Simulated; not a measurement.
# Calculated records

```
! title: Surface bands of Zr(0001), 11 layers
! method: plane-wave DFT, PBEsol, built-in PAW (and 2 further levels or steps)
! program: unnamed code
! settings of one run: cutoff 420 eV, 18×18×1 k-mesh, Fermi-Dirac occupations, smearing width 0.05 eV, surface Zr(0001), 11 layers, PAW set soft 2
! cost: 5 runs, 35 min in all on 4 threads of Intel Xeon Platinum 8259CL at 2.50GHz (Skylake/Cascade Lake), shared host (the runs of this entry)
! notes: The program’s warnings: xc potential rough in thin density. The in-plane lattice is held at a typed value, so part of the relaxation answers the strain against the functional’s own lattice constant. Image-potential states are missing at this level, since the potential falls off too fast in the vacuum.
! work function: 4.25 eV
! largest split over 2k that stays linear in k: 0 eV Å
! surface-weighted level nearest the Fermi level at the zone centre: -0.169 eV
! surface-weighted level nearest the Fermi level at K: 0.131 eV
! surface-weighted level nearest the Fermi level at M: 0.392 eV
CELL_PARAMETERS angstrom
3.23000 0.00000 0.00000
1.61500 2.79726 0.00000
0.00000 0.00000 43.72695
ATOMIC_POSITIONS crystal
Zr 0.00000 0.00000 0.21099
Zr 0.66667 0.66667 0.26552
Zr 0.00000 0.00000 0.32460
Zr 0.66667 0.66667 0.38233
Zr 0.00000 0.00000 0.44116
Zr 0.66667 0.66667 0.50000
Zr 0.00000 0.00000 0.55884
Zr 0.66667 0.66667 0.61767
Zr 0.00000 0.00000 0.67540
Zr 0.66667 0.66667 0.73448
Zr 0.00000 0.00000 0.78901
```

[Logs are printed without paths, hosts, clocks, repeated set-up lines and the standing remarks that a program may print on its own settings, such as how far it seeks lower states.]

[Hosts, paths, dates, database ids (printed as entryN), source tags and the programs' standing remarks are cut or masked in the printed files.]

[Maps of the electrostatic potential energy from the program leave out the sawtooth potential of an applied field or a dipole correction, so their vacuum need not be flat; planar profiles and work functions include it.]
